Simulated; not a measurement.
# Mo t₂g levels, bandwidth and U/W of cubic RbMoF₃ from three hopping integrals

## What is wanted

Whether band theory is a fair starting point for a transition-metal fluoride depends first on how the repulsion $U$ between d electrons on one site compares with the width $W$ of their band. This memo works out both the width and the ratio for the Mo t₂g shell of RbMoF₃, along with the levels at the symmetry points Γ, X, M and R.

The material is a model: an ideal cubic perovskite cell, relaxed without spin polarisation, and not necessarily a known phase. Simple ionic counting gives Mo²⁺, with four electrons in the three t₂g orbitals.

## The model

A Bloch sum of one orbital per site has the energy

$$\varepsilon(\mathbf k)=\varepsilon_0+\sum_{\mathbf R\neq 0}t(\mathbf R)\,e^{i\mathbf k\cdot\mathbf R}.$$

For the xy orbital we keep the four neighbours along x and y ($t_1$), the two along z ($t_z$) and the four on the diagonals of the xy plane ($t_2$). All longer hoppings are dropped, as are those on the other diagonals. Pairing $\mathbf R$ with $-\mathbf R$ gives

$$\varepsilon_{xy}=\varepsilon_0+2t_1(\cos k_xa+\cos k_ya)+2t_z\cos k_za+4t_2\cos k_xa\cos k_ya.$$

The yz and zx bands follow by permuting the axes. Mirror symmetry makes the coupling between different t₂g orbitals go as a product of two sines, so it vanishes at Γ, X, M and R. There every cosine is $\pm1$, and each level is a short sum.

The hopping $t_1$ is an effective one. It runs through the fluorine p orbital between two Mo sites and is of order $-t_{pd\pi}^2/\Delta$, where $\Delta$ is the d–p energy separation.

| quantity | symbol | value | unit | origin |
| --- | --- | --- | --- | --- |
| on-site level, from the Fermi level | $\varepsilon_0$ | −0.2314 | eV | computed [1] |
| hopping of an xy orbital to the next site along x or y (ddπ) | $t_1$ | −0.2374 | eV | computed [1] |
| hopping of an xy orbital to the next site along z (ddδ) | $t_z$ | −0.00450 | eV | computed [1] |
| hopping of an xy orbital along the diagonal of its own plane | $t_2$ | −0.01720 | eV | computed [1] |
| constrained-RPA U of the t₂g shell | $U$ | 4.92 | eV | computed [1] |

[1] Computed: unnamed code, constrained RPA on LDA, plane waves, PAW.

## The working

Energies are in eV from the Fermi level. At Γ all cosines are $+1$, and the three orbitals are degenerate:

$$E_\Gamma=\varepsilon_0+4t_1+2t_z+4t_2$$
$$=-0.2314-4(0.2374)-2(0.00450)-4(0.01720)=-1.259\ \text{eV}.$$

At X $=(\pi,0,0)/a$ the yz orbital sees a changed sign only along its weak direction:

$$E_X^{yz}=\varepsilon_0+4t_1-2t_z+4t_2$$
$$=-0.2314-4(0.2374)+2(0.00450)-4(0.01720)=-1.241\ \text{eV}.$$

For xy and zx the two $t_1$ terms cancel:

$$E_X^{xy}=\varepsilon_0+2t_z-4t_2$$
$$=-0.2314-2(0.00450)+4(0.01720)=-0.1716\ \text{eV}.$$

At M $=(\pi,\pi,0)/a$ the xy orbital has

$$E_M^{xy}=\varepsilon_0-4t_1+2t_z+4t_2$$
$$=-0.2314+4(0.2374)-2(0.00450)-4(0.01720)=0.6404\ \text{eV}.$$

The other two orbitals at M form a pair at $\varepsilon_0-2t_z-4t_2$. This is $-4t_z$, or about 0.02 eV, above the pair at X.

At R $=(\pi,\pi,\pi)/a$ the three orbitals are again degenerate:

$$E_R=\varepsilon_0-4t_1-2t_z+4t_2$$
$$=-0.2314+4(0.2374)+2(0.00450)-4(0.01720)=0.6584\ \text{eV}.$$

In the width, $\varepsilon_0$ and $t_2$ cancel:

$$W=E_R-E_\Gamma=-8t_1-4t_z=0.6584-(-1.259)=1.917\ \text{eV}.$$

The ratio is then

$$\frac{U}{W}=\frac{4.92}{1.917}=2.57.$$

| step | symbol | value | unit |
| --- | --- | --- | --- |
| level at Γ (threefold) | $E_\Gamma$ | −1.259 | eV |
| level at X = (π,0,0)/a, yz orbital (single) | $E_X^{yz}$ | −1.241 | eV |
| level at X, xy and zx orbitals (twofold) | $E_X^{xy}$ | −0.1716 | eV |
| level at M = (π,π,0)/a, xy orbital (single) | $E_M^{xy}$ | 0.6404 | eV |
| level at R (threefold) | $E_R$ | 0.6584 | eV |
| bandwidth | $W$ | 1.917 | eV |
| ratio U/W | $U/W$ | 2.57 | – |

## Comparison with the full bands

The reference levels are Kohn–Sham levels solved directly in LDA. The hoppings were projected from the same bands, so the comparison measures the weight of the hoppings left out. It does not test LDA.

| quantity | estimate | reference | unit | estimate less reference |
| --- | --- | --- | --- | --- |
| Γ, against the Kohn-Sham level solved directly | −1.259 | −1.314 (a) | eV | +0.055 |
| X, single level | −1.241 | −1.172 (a) | eV | −0.069 |
| X, twofold level | −0.1716 | −0.1162 (a) | eV | −0.0554 |
| M, single level | 0.6404 | 0.6480 (a) | eV | −0.0076 |
| R | 0.6584 | 0.7231 (a) | eV | −0.065 |
| width R − Γ | 1.917 | 2.037 (a) | eV | −0.12 (−5.9 %) |

(a) Full calculation, as in [1].

The width comes out 0.12 eV too small. Some of the omitted hoppings of an xy orbital are known:

hoppings of an xy orbital to its own kind that the model leaves out, as far as the run's list of twelve distinct elements holds them (steps in lattice constants: two in the plane, one along z) (computed: unnamed code, constrained RPA on LDA, plane waves, PAW):

| step | t (eV) |
| --- | --- |
| (2, 0, 0) | 0.00550 |
| (1, 0, 1) | −0.00410 |
| (2, 1, 0) | −0.00160 |
| (2, 2, 0) | −5.00×10⁻⁴ |

With $c_i=\cos k_ia=\pm1$, these steps and their symmetry equivalents add

$$\Delta\varepsilon_{xy}=4t_{200}+4t_{220}+4(c_x+c_y)(c_z\,t_{101}+t_{210}).$$

Of these, only $t_{210}$ changes the width. It adds $-16t_{210}$, about 0.03 eV, which is roughly a fifth of the miss. Two further known steps, (3, 0, 0) and (0, 0, 2), are as small as the last one in the table and together shift no level by more than about 0.003 eV.

The separate levels show where the rest may come from. In the order Γ, X single, X twofold, M, R, the formula shifts them by about $-0.026$, $+0.040$, $+0.020$, $+0.066$ and $0.000$ eV. The corrections still needed are then about $-0.029$, $+0.029$, $+0.035$, $-0.058$ and $+0.065$ eV.

These signs are those of a negative hopping along the body diagonal, whose eight neighbours contribute $8t_{111}c_xc_yc_z$. The run's list gives this step only between different orbitals, a coupling that vanishes at these points; it has no value for an orbital to its own kind. If this one hopping carried all of the remainders, they would call for $t_{111}$ between about $-0.004$ and $-0.008$ eV, and the width for about $-0.006$ eV. This is an inference from the pattern; the spread shows that still longer hoppings also take part.

Two readings of the simple model need correcting:

- **The close agreement at M is a cancellation.** The listed hoppings alone would raise that level by about 0.07 eV, and the remaining ones must bring it back down.
- **The yz band from Γ to X is less flat than the model says.** The model gives a rise of 0.018 eV, while the full bands give about 0.14 eV. That is still small beside the width, but the small $t_z$ alone does not describe it.

## Answer and its doubt

The three hoppings give a t₂g width of 1.917 eV and $U/W=2.57$. With the directly solved width of 2.037 eV the ratio is about 2.4. On either figure the repulsion clearly exceeds the bandwidth, so a non-magnetic band picture is not a safe description of this cell.

The ratio does not by itself establish a Mott insulator. With four electrons in three orbitals, Hund coupling lowers the atomic charge gap below $U$, and orbital degeneracy helps the electrons to remain mobile.

A better answer needs $t_{111}$ and the longer hoppings, or simply the direct width. It then needs a many-body calculation at the right filling, with the Hund coupling included; the same constrained RPA puts that coupling at roughly 0.36 eV. Magnetic order and distortions of the cubic cell should be allowed as well.

## The limiting input

For the width, the limiting input within the model is $t_1$: a change of one per cent in $t_1$ changes $W$ by almost one per cent. Dropping the longer hoppings costs about 6 %, and the direct width removes that error.

For the ratio, the limit is then $U$, which depends on the choice of orbitals and on the energy window whose screening is excluded. A doubt of a tenth or more is realistic. Since $U/W$ is proportional to $U$, a tenth in $U$ moves the ratio by about 0.26, which leaves it well above one.

Wall times in the study that this comes from, which may hold more runs than are used here (LDA, RbMoF3, 5 atoms, k-mesh 6×6×6, cutoff 420 eV), all on 4 threads of Arm Neoverse V2, shared host:

| run | screening k-mesh | wall time |
| --- | --- | --- |
| cell relaxation | – | 5 s |
| SCF and constrained RPA | 4×4×4 | 28 s |
